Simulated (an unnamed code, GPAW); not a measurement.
## Ballistic transport through propane-1,3-dithiol between two Pd chains, from relaxation to T(E)

How well does propane-1,3-dithiol between two Pd chains conduct once its atoms have relaxed, and how much do cheaper levels lose?

Calculated with GPAW 26.7.0 and the unnamed code; unnamed-code plane waves; relaxation of the junction with the lead ends held; PAW set soft_1, in the first sound run; inputs show where later runs differ.

## Step 1: The structure

The cell holds 27 atoms: 16 Pd, 2 S, 6 H and 3 C. Cell: a = 11.994 Å, b = 12.485 Å, c = 43.436 Å, α = 90.0°, β = 90.0°, γ = 90.0°. Regions: left lead, 8 atoms (8 Pd); channel, 11 atoms (2 S, 6 H and 3 C); right lead, 8 atoms (8 Pd). Vacuum lies along a and b. The structure is stacked along c, and the current runs across the ab planes.

## Step 2: Relaxation

Transmission follows bond lengths closely, so the atoms between the held lead ends are relaxed first, from a slightly shaken start that lets symmetry break.

input.yaml reads:

```yaml
crystal:
  lattice:
    - [11.9941548087, 0.0, 0.0]
    - [0.0, 12.4852869061, 0.0]
    - [0.0, 0.0, 43.4359185069]
  atoms:
    - { symbol: Pd, position: [0.5, 0.5, 0.0287780262] }
    - { symbol: Pd, position: [0.5, 0.5, 0.0863340785] }
    - { symbol: Pd, position: [0.5, 0.5, 0.1438901309] }
    - { symbol: Pd, position: [0.5, 0.5, 0.2014461833] }
    - { symbol: Pd, position: [0.5, 0.5, 0.2590022356] }
    - { symbol: Pd, position: [0.5, 0.5, 0.316558288] }
    - { symbol: Pd, position: [0.503137649, 0.5018667621, 0.3747807573] }
    - { symbol: Pd, position: [0.4972932356, 0.5020832938, 0.4315542487] }
    - { symbol: S, position: [0.5894905685, 0.3336658607, 0.4363322438] }
    - { symbol: H, position: [0.7258340075, 0.4010784697, 0.4697730695] }
    - { symbol: H, position: [0.7242526826, 0.2599566446, 0.4709615585] }
    - { symbol: C, position: [0.6699392747, 0.3313564985, 0.4713276243] }
    - { symbol: H, position: [0.5492004376, 0.3995588094, 0.4997849249] }
    - { symbol: C, position: [0.602151415, 0.3325508252, 0.4991106668] }
    - { symbol: H, position: [0.549355654, 0.2630503594, 0.4984199561] }
    - { symbol: C, position: [0.6759076107, 0.3276551122, 0.528730429] }
    - { symbol: H, position: [0.7271551524, 0.2633693453, 0.5293525116] }
    - { symbol: H, position: [0.7310228927, 0.399693906, 0.5297177722] }
    - { symbol: S, position: [0.5935235708, 0.3292745181, 0.5638256073] }
    - { symbol: Pd, position: [0.5012040107, 0.4998445995, 0.567465235] }
    - { symbol: Pd, position: [0.5007080999, 0.4993505443, 0.6263014582] }
    - { symbol: Pd, position: [0.5, 0.5, 0.683441712] }
    - { symbol: Pd, position: [0.5, 0.5, 0.7409977644] }
    - { symbol: Pd, position: [0.5, 0.5, 0.7985538167] }
    - { symbol: Pd, position: [0.5, 0.5, 0.8561098691] }
    - { symbol: Pd, position: [0.5, 0.5, 0.9136659215] }
    - { symbol: Pd, position: [0.5, 0.5, 0.9712219738] }
kpoints:
  mp_grid: { grid: [1, 1, 2] }
hamiltonian:
  xc: pbe
  pseudopotentials: { kind: paw, paw: { folder: soft_1 } }
scf:
  occupations: { method: fermi_dirac, width: 0.1 }
relax:
  f_tol: 0.03
  max_steps: 80
  constraints: [{ sites: [0, 1, 2, 3, 4, 5, 21, 22, 23, 24, 25, 26] }]
```

Run with:

```
> dft run input.yaml --threads 4 --pin off --max-ram 8192MiB --backend cpu --events-out ev --progress --plain --runs-dir out
```

Numbers of over 12 decimals in the logs are rounded to 6 here.

What it wrote:

```text
Engine: dft, aarch64-unknown-linux-gnu
Pseudopotentials: kind: paw
Pseudopotential: Pd, paw, valence charge 18, recommended cutoff 420 eV (normal), soft_1/Pd.paw
Pseudopotential: S, paw, valence charge 6, recommended cutoff 420 eV (normal), soft_1/S.paw
Pseudopotential: H, paw, valence charge 1, recommended cutoff 420 eV (normal), soft_1/H.paw
Pseudopotential: C, paw, valence charge 4, recommended cutoff 420 eV (normal), soft_1/C.paw
Functional definition: PBE
  parameter kappa = 0.804
  parameter beta = 0.066725
  exchange = pbe_x(kappa = kappa, mu = beta*pi^2/3)
  correlation = pbe_c(beta = beta)
Crystal: 27 atoms, lattice volume = 6504.549 Å³
Basis set: ecut = 420 eV, 127005 PW (Γ), exchange–correlation on 162×180×600 points (8 copies of the dense FFT grid, shifted against one another)
Bands: 191, of which v1, the nominal top of the filled ones, is band 159 counted from 1 (158 counted from 0)
Symmetry: 1 space group operations
Space group: P1 (ITA 1), of the structure as read, at distance tolerance 1.9e-4 Å
k-points: 2
Non-local potential: Pd, projectors of the file, l = 0: 2, l = 1: 2, l = 2: 2, l = 3: 1
Non-local potential: S, projectors of the file, l = 0: 2, l = 1: 2, l = 2: 1
Non-local potential: H, projectors of the file, l = 0: 2, l = 1: 1
Non-local potential: C, projectors of the file, l = 0: 2, l = 1: 2, l = 2: 1
PAW form: soft (Blöchl's): semilocal exchange-correlation on the pseudo side does not see the compensation charge
PAW one-centre angular grid: Pd, 590 points (default); XC on 64 Gauss nodes
PAW one-centre angular grid: S, 110 points (default); XC on 64 Gauss nodes
PAW one-centre angular grid: H, 110 points (default); XC on 64 Gauss nodes
PAW one-centre angular grid: C, 110 points (default); XC on 64 Gauss nodes
Initial density: superposition of atomic densities (neutral atoms: chi_scale 0, normalization atom)
Initial wavefunctions: pseudopotential atomic-orbital guess
Functional: x = pbe(κ = 0.804, μ = 0.219515), c = pbe(β = 0.066725)
SCF iter   1: F=—  HF=-114205.782311 eV  |F-HF|=—  |Δ(HF+E_count)|=         —  Δρ=3.73e-2  dr2=1.36e2  ethr=3.10e-3  ⟨swp⟩=18.0  Hψ=2449  notcnv=0
preconditioner: auto → LDOS  [metal: Δε(μ)=0.173 eV  Ē_g=3.987 eV  σ=0.100 eV  W_gap=0.41  n_scr=494 (ndim 8)  ℏωp=6.2 eV  f_vac=0.853  D(μ)=33.26/eV (n_scr^D=92)  β→1.0]
SCF iter   2: F=—  HF=-114194.029023 eV  |F-HF|=—  |Δ(HF+E_count)|=    1.18e1  Δρ=3.57e-2  dr2=1.94e2  ethr=3.10e-3  ⟨swp⟩=11.5  Hψ=1665  notcnv=0  defer=1
SCF iter   3: F=—  HF=-114181.976623 eV  |F-HF|=—  |Δ(HF+E_count)|=    1.21e1  Δρ=7.62e-3  dr2=1.34e1  ethr=3.10e-3  ⟨swp⟩=4.5  Hψ=1372  notcnv=0  defer=20
SCF iter   4: F=—  HF=-114181.011502 eV  |F-HF|=—  |Δ(HF+E_count)|=   9.65e-1  Δρ=5.62e-3  dr2=5.73e0  ethr=3.10e-3  ⟨swp⟩=3.5  Hψ=484  notcnv=0  defer=17
SCF iter   5: F=—  HF=-114180.419483 eV  |F-HF|=—  |Δ(HF+E_count)|=   5.92e-1  Δρ=2.19e-3  dr2=6.26e-1  ethr=1.80e-3  ⟨swp⟩=3.0  Hψ=680  notcnv=0  defer=17
SCF iter   6: F=—  HF=-114180.398911 eV  |F-HF|=—  |Δ(HF+E_count)|=   2.06e-2  Δρ=1.94e-3  dr2=1.22e0  ethr=1.97e-4  ⟨swp⟩=2.5  Hψ=573  notcnv=0  defer=17
SCF iter   7: F=—  HF=-114180.412119 eV  |F-HF|=—  |Δ(HF+E_count)|=   1.32e-2  Δρ=1.64e-3  dr2=8.43e-1  ethr=1.97e-4  ⟨swp⟩=1.5  Hψ=366  notcnv=0  defer=17
SCF iter   8: F=—  HF=-114180.382180 eV  |F-HF|=—  |Δ(HF+E_count)|=   2.99e-2  Δρ=7.88e-4  dr2=1.75e-1  ethr=1.97e-4  ⟨swp⟩=1.0  Hψ=440  notcnv=0  defer=17
SCF iter   9: F=—  HF=-114180.376797 eV  |F-HF|=—  |Δ(HF+E_count)|=   5.38e-3  Δρ=2.69e-4  dr2=9.98e-3  ethr=5.51e-5  ⟨swp⟩=1.0  Hψ=365  notcnv=0  defer=17
SCF iter  10: F=—  HF=-114180.377597 eV  |F-HF|=—  |Δ(HF+E_count)|=   8.00e-4  Δρ=1.74e-4  dr2=6.02e-3  ethr=3.14e-6  ⟨swp⟩=2.0  Hψ=415  notcnv=0  defer=17
SCF iter  11: F=—  HF=-114180.377609 eV  |F-HF|=—  |Δ(HF+E_count)|=   1.21e-5  Δρ=7.17e-5  dr2=7.55e-4  ethr=1.89e-6  ⟨swp⟩=1.5  Hψ=376  notcnv=0  defer=17
SCF iter  12: F=—  HF=-114180.377659 eV  |F-HF|=—  |Δ(HF+E_count)|=   5.00e-5  Δρ=3.26e-5  dr2=1.61e-4  ethr=2.37e-7  ⟨swp⟩=2.0  Hψ=554  notcnv=0  defer=17
SCF iter  13: F=—  HF=-114180.377680 eV  |F-HF|=—  |Δ(HF+E_count)|=   2.04e-5  Δρ=1.40e-5  dr2=2.75e-5  ethr=5.05e-8  ⟨swp⟩=1.0  Hψ=365  notcnv=0  defer=17
SCF iter  14: F=-114180.377689 eV  HF=-114180.377690 eV  |F-HF|=7.94e-7  |Δ(HF+E_count)|=   1.01e-5  Δρ=7.56e-6  dr2=7.26e-6  ethr=7.08e-9  ⟨swp⟩=4.5  Hψ=1241  notcnv=0
SCF 1 converged in 14 iterations: F = -114180.377689 eV  dr2 = 7.26e-6
  greatest PAW one-centre occupation: 1.000 electrons in one spin orbital (limit 2), on the Pd atom at site 7 (counted from 0), in its partial waves of l = 0
relax step   1: F+E_penalty+E_count = -114180.37768888 eV  Δ(F+E_penalty+E_count) = +0.000e0 eV  max|allowed force component| = 4.074e0 eV/Å  Δτ_max = 0.0000 Å  (14 SCF iters, dr2 threshold 2.25e-5 eV, accepted)
Initial density: handed on by an earlier stage of this run
Initial wavefunctions: those handed on with the density
iter 1 solved again at ethr=2.45e-3 eV; its pass at ethr=3.10e-3 eV (dr2=7.78e0 eV) is discarded
SCF iter   1: F=—  HF=-114181.456495 eV  |F-HF|=—  |Δ(HF+E_count)|=         —  Δρ=7.12e-3  dr2=7.65e0  ethr=2.45e-3  ⟨swp⟩=1.0  Hψ=1619  notcnv=0  defer=17
preconditioner: auto → LDOS  [metal: Δε(μ)=0.005 eV  Ē_g=4.868 eV  σ=0.100 eV  W_gap=0.01  n_scr=494 (ndim 8)  ℏωp=6.3 eV  f_vac=0.849  D(μ)=55.50/eV (n_scr^D=224)  β→1.0]
SCF iter   2: F=—  HF=-114181.239846 eV  |F-HF|=—  |Δ(HF+E_count)|=   2.17e-1  Δρ=2.38e-3  dr2=5.70e-1  ethr=2.41e-3  ⟨swp⟩=3.0  Hψ=604  notcnv=0  defer=17
SCF iter   3: F=—  HF=-114181.178539 eV  |F-HF|=—  |Δ(HF+E_count)|=   6.13e-2  Δρ=1.52e-3  dr2=2.26e-1  ethr=1.79e-4  ⟨swp⟩=3.0  Hψ=969  notcnv=0  defer=22
SCF iter   4: F=—  HF=-114181.137576 eV  |F-HF|=—  |Δ(HF+E_count)|=   4.10e-2  Δρ=3.76e-4  dr2=2.19e-2  ethr=7.11e-5  ⟨swp⟩=3.0  Hψ=658  notcnv=0  defer=22
SCF iter   5: F=—  HF=-114181.140535 eV  |F-HF|=—  |Δ(HF+E_count)|=   2.96e-3  Δρ=2.58e-4  dr2=9.41e-3  ethr=6.88e-6  ⟨swp⟩=2.0  Hψ=398  notcnv=0  defer=22
SCF iter   6: F=—  HF=-114181.141453 eV  |F-HF|=—  |Δ(HF+E_count)|=   9.17e-4  Δρ=1.24e-4  dr2=1.85e-3  ethr=2.96e-6  ⟨swp⟩=2.0  Hψ=374  notcnv=0  defer=22
SCF iter   7: F=—  HF=-114181.141492 eV  |F-HF|=—  |Δ(HF+E_count)|=   3.96e-5  Δρ=6.91e-5  dr2=6.32e-4  ethr=5.82e-7  ⟨swp⟩=2.0  Hψ=468  notcnv=0  defer=22
SCF iter   8: F=—  HF=-114181.141617 eV  |F-HF|=—  |Δ(HF+E_count)|=   1.25e-4  Δρ=3.32e-5  dr2=1.44e-4  ethr=1.99e-7  ⟨swp⟩=1.5  Hψ=367  notcnv=0  defer=22
SCF iter   9: F=-114181.141630 eV  HF=-114181.141609 eV  |F-HF|=2.06e-5  |Δ(HF+E_count)|=   8.15e-6  Δρ=1.29e-5  dr2=2.16e-5  ethr=3.14e-8  ⟨swp⟩=3.0  Hψ=1427  notcnv=0
[...]
relax step  20: F+E_penalty+E_count = -114182.96517483 eV  Δ(F+E_penalty+E_count) = -4.076e-2 eV  max|allowed force component| = 1.532e-1 eV/Å  Δτ_max = 0.2000 Å  (9 SCF iters, dr2 threshold 1.63e-5 eV, accepted)
relax step  21: F+E_penalty+E_count = -114182.99615165 eV  Δ(F+E_penalty+E_count) = -3.098e-2 eV  max|allowed force component| = 8.813e-2 eV/Å  Δτ_max = 0.1953 Å  (9 SCF iters, dr2 threshold 2.09e-5 eV, accepted)
relax step  22: F+E_penalty+E_count = -114183.01578032 eV  Δ(F+E_penalty+E_count) = -1.963e-2 eV  max|allowed force component| = 1.590e-1 eV/Å  Δτ_max = 0.1950 Å  (10 SCF iters, dr2 threshold 2.57e-6 eV, accepted)
relax step  23: F+E_penalty+E_count = -114183.03013195 eV  Δ(F+E_penalty+E_count) = -1.435e-2 eV  max|allowed force component| = 1.808e-1 eV/Å  Δτ_max = 0.1968 Å  (9 SCF iters, dr2 threshold 8.37e-6 eV, accepted)
relax step  24: F+E_penalty+E_count = -114183.05049261 eV  Δ(F+E_penalty+E_count) = -2.036e-2 eV  max|allowed force component| = 6.663e-2 eV/Å  Δτ_max = 0.1940 Å  (8 SCF iters, dr2 threshold 3.27e-5 eV, accepted)
relax step  25: F+E_penalty+E_count = -114183.06090204 eV  Δ(F+E_penalty+E_count) = -1.041e-2 eV  max|allowed force component| = 7.363e-2 eV/Å  Δτ_max = 0.1962 Å  (12 SCF iters, accepted)
relax step  26: F+E_penalty+E_count = -114183.06679677 eV  Δ(F+E_penalty+E_count) = -5.895e-3 eV  max|allowed force component| = 9.306e-2 eV/Å  Δτ_max = 0.1960 Å  (12 SCF iters, accepted)
relax step  27: F+E_penalty+E_count = -114183.06929386 eV  Δ(F+E_penalty+E_count) = -2.497e-3 eV  max|allowed force component| = 9.335e-2 eV/Å  Δτ_max = 0.1501 Å  (8 SCF iters, dr2 threshold 8.66e-6 eV, accepted)
relax step  28: F+E_penalty+E_count = -114183.07033512 eV  Δ(F+E_penalty+E_count) = -1.041e-3 eV  max|allowed force component| = 6.915e-2 eV/Å  Δτ_max = 0.0428 Å  (7 SCF iters, dr2 threshold 8.71e-6 eV, accepted)
relax step  29: F+E_penalty+E_count = -114183.07147209 eV  Δ(F+E_penalty+E_count) = -1.137e-3 eV  max|allowed force component| = 2.191e-2 eV/Å  Δτ_max = 0.0589 Å  (8 SCF iters, dr2 threshold 2.62e-6 eV, accepted)
iter 1 solved again at ethr=3.69e-10 eV; its pass at ethr=3.10e-3 eV (dr2=1.17e-6 eV) is discarded
SCF iter   1: F=—  HF=-114183.071328 eV  |F-HF|=—  |Δ(HF+E_count)|=         —  Δρ=3.14e-6  dr2=1.17e-6  ethr=3.69e-10  ⟨swp⟩=1.0  Hψ=946  notcnv=0  defer=23
preconditioner: auto → LDOS  [metal: Δε(μ)=0.015 eV  Ē_g=4.965 eV  σ=0.100 eV  W_gap=0.04  n_scr=494 (ndim 8)  ℏωp=6.3 eV  f_vac=0.851  D(μ)=49.75/eV (n_scr^D=192)  β→1.0]
SCF iter   2: F=—  HF=-114183.071472 eV  |F-HF|=—  |Δ(HF+E_count)|=   1.44e-4  Δρ=2.50e-6  dr2=6.83e-7  ethr=3.69e-10  ⟨swp⟩=3.0  Hψ=756  notcnv=0  defer=23
SCF iter   3: F=—  HF=-114183.071472 eV  |F-HF|=—  |Δ(HF+E_count)|=   3.32e-7  Δρ=1.77e-6  dr2=3.87e-7  ethr=2.15e-10  ⟨swp⟩=2.0  Hψ=529  notcnv=0  defer=23
SCF iter   4: F=-114183.071473 eV  HF=-114183.071473 eV  |F-HF|=2.76e-7  |Δ(HF+E_count)|=   4.62e-7  Δρ=6.94e-7  dr2=5.22e-8  ethr=3.14e-11  ⟨swp⟩=3.0  Hψ=1444  notcnv=0
smearing: bands 158 to 159 share 1.946 electrons (they would hold 2.000 with every lower band full and every higher one empty; bands counted from 0; each is filled to between 0.4650 and 0.5111 of a full level; at each k-point the levels lie within 1.8e-2 eV, against a smearing width of 0.1000 eV). The entropy term TS of this state is 1.5716 eV
SCF 30 converged in 4 iterations: F = -114183.071473 eV  dr2 = 5.22e-8
relax step  30: F+E_penalty+E_count = -114183.07147294 eV  Δ(F+E_penalty+E_count) = -8.481e-7 eV  max|allowed force component| = 2.193e-2 eV/Å  Δτ_max = 0.0000 Å  (4 SCF iters, accepted)
SCF converged after 4 iterations
Free energy (F): -114183.071473 eV
Harris-Foulkes:  -114183.071473 eV  (|F-HF|=2.76e-7)
Internal energy: -114181.499889 eV  (E = F + TS)
E sigma→0 (E₀):  -114182.285681 eV
Entropy (-TS):   -1.571584 eV (-58.207 meV/atom)
Fermi energy:    -4.106502 eV
--- Per-component energies (eV) ---
  E_band       = -9092.990784
  E_kinetic    = 7762.159084
  E_local      = -127207.675870  (includes V_loc(G=0)·N_el)
  E_nonlocal   = 6112.861355
  E_hartree    = 57162.349610
  E_xc         = -2541.345173
  E_vxc        = -3142.266183  (∫ρ·V_xc dr)
  E_paw        = -62535.207218  (= ΣΔE_a)
  E_vpaw       = -6942.778966  (= ΣTr[D̂ρ^β])
  E_aug_tail   = -0.002740  (compensation charges beyond the density's cutoff)
  E_ewald      = 7065.361064
  E_smearing   = -1.571584  (= −TS)
  E_closure    = 0.000000  (closes the sum)
  Σ components = -114183.071473   (vs F -114183.071473, Δ=0.00e0)
--- Forces (eV/Å), atoms counted from 1 ---
  atom   1  Pd     0.00049179     0.00066891     0.00582170
  atom   2  Pd     0.00045626     0.00106337     0.02115121
  atom   3  Pd     0.00154774     0.00164812    -0.06601271
  atom   4  Pd    -0.00044889    -0.00117879     0.07449606
  atom   5  Pd    -0.02848379    -0.02208206    -0.10173353
  atom   6  Pd     0.03253785     0.01767296     0.15242049
  atom   7  Pd    -0.00317650    -0.00128646     0.00197808
  atom   8  Pd     0.00208407     0.00015984    -0.00301989
  atom   9  S      0.00753439     0.01014549     0.01484941
  atom  10  H     -0.00051218     0.00366491     0.00189321
  atom  11  H      0.00258706    -0.00029434     0.00165780
  atom  12  C     -0.00548003    -0.01251543    -0.02193197
  atom  13  H     -0.00507331     0.00248621    -0.00057579
  atom  14  C      0.00094282     0.00059100     0.00812797
  atom  15  H     -0.00052340    -0.00644568    -0.00098921
  atom  16  C      0.00333514     0.00208189    -0.00566483
  atom  17  H     -0.00004374     0.00130064     0.00126336
  atom  18  H     -0.00275380    -0.00102398     0.00223344
  atom  19  S      0.00296989    -0.00233988    -0.00288222
  atom  20  Pd    -0.00157145     0.00040691     0.00125301
  atom  21  Pd     0.00192361     0.00132025     0.00159871
  atom  22  Pd    -0.02247257     0.02849778    -0.02051894
  atom  23  Pd     0.00566374    -0.01293217    -0.06342427
  atom  24  Pd     0.00506639    -0.00635113     0.00751189
  atom  25  Pd     0.00138012    -0.00329017    -0.00511703
  atom  26  Pd     0.00115599    -0.00183844    -0.00421470
  atom  27  Pd     0.00079848    -0.00020418    -0.00021539
  max |Σ_I F_I| component: 7.44e-5 eV/Å
--- Relaxed structure (30 steps of the walk, 30 accepted, 0 SCFs on fresh bases) ---
  F+E_penalty+E_count = -114183.07147294 eV   max|allowed force component| = 2.193e-2 eV/Å
  atoms:
    - { symbol: Pd, position: [0.5, 0.500000, 0.028778] }
    - { symbol: Pd, position: [0.5, 0.500000, 0.0863340785] }
    - { symbol: Pd, position: [0.5, 0.500000, 0.1438901309] }
    - { symbol: Pd, position: [0.5, 0.500000, 0.2014461833] }
    - { symbol: Pd, position: [0.5, 0.500000, 0.2590022356] }
    - { symbol: Pd, position: [0.5, 0.500000, 0.316558288] }
    - { symbol: Pd, position: [0.537686, 0.392517, 0.367068] }
    - { symbol: Pd, position: [0.404975, 0.552879, 0.368630] }
    - { symbol: S, position: [0.433001, 0.438659, 0.408534] }
    - { symbol: H, position: [0.522862, 0.580534, 0.438936] }
    - { symbol: H, position: [0.596503, 0.456929, 0.441566] }
    - { symbol: C, position: [0.513536, 0.493869, 0.442031] }
    - { symbol: H, position: [0.367757, 0.504991, 0.471419] }
    - { symbol: C, position: [0.449903, 0.465934, 0.471834] }
    - { symbol: H, position: [0.434234, 0.379174, 0.472544] }
    - { symbol: C, position: [0.512260, 0.499083, 0.501532] }
    - { symbol: H, position: [0.592267, 0.456734, 0.503470] }
    - { symbol: H, position: [0.528763, 0.585537, 0.501874] }
    - { symbol: S, position: [0.424577, 0.463087, 0.535162] }
    - { symbol: Pd, position: [0.467721, 0.544950, 0.578476] }
    - { symbol: Pd, position: [0.520648, 0.447243, 0.627736] }
    - { symbol: Pd, position: [0.5, 0.500000, 0.683441712] }
    - { symbol: Pd, position: [0.5, 0.500000, 0.7409977644] }
    - { symbol: Pd, position: [0.5, 0.500000, 0.7985538167] }
    - { symbol: Pd, position: [0.5, 0.500000, 0.856110] }
    - { symbol: Pd, position: [0.5, 0.500000, 0.9136659215] }
    - { symbol: Pd, position: [0.5, 0.500000, 0.9712219738] }
```

It took 21 min on 4 threads of Arm Neoverse V2, shared host; peak memory 6.8 GiB; 80 min of CPU time.

Relaxation path (22 of 30):

```csv
step,energy less that of the first step (eV),largest force component (eV/Å)
1,0.0000,4.0738
2,-0.7639,1.0421
4,-1.1079,0.2310
5,-1.2459,0.2145
7,-1.5467,0.1752
8,-1.6620,0.1322
9,-1.7893,0.1744
11,-1.9016,1.2873
12,-2.0827,0.1925
13,-2.1500,0.2075
15,-2.2643,0.1258
16,-2.3293,0.1416
18,-2.4820,0.1288
19,-2.5467,0.1624
20,-2.5875,0.1532
22,-2.6381,0.1590
23,-2.6524,0.1808
24,-2.6728,0.0666
26,-2.6891,0.0931
27,-2.6916,0.0934
29,-2.6938,0.0219
30,-2.6938,0.0219
```

The atoms that moved most (Å):

```
atom      dx     dy      dz  length
 H10  -2.434  2.241  -1.339   3.569
 H18  -2.426  2.320  -1.209   3.568
 H11  -1.532  2.459  -1.277   3.166
 C16  -1.963  2.140  -1.181   3.135
 H17  -1.618  2.414  -1.124   3.116
 C12  -1.876  2.029  -1.273   3.042
 Pd8  -1.107  0.634  -2.733   3.016
 S19  -2.026  1.671  -1.245   2.906
```

Numbers from this step:

```
free energy         : -114183.0715 eV
smearing term TS    : 1.572 eV
symmetry operations : 1
```

The relaxation lowered the energy of the cell by 2.69 eV.

[end of part 1 of 4]

[Logs are printed without paths, hosts, clocks, repeated set-up lines and the standing remarks that a program may print on its own settings, such as how far it seeks lower states.]

[Hosts, paths, dates, database ids (printed as entryN), source tags and the programs' standing remarks are cut or masked in the printed files.]
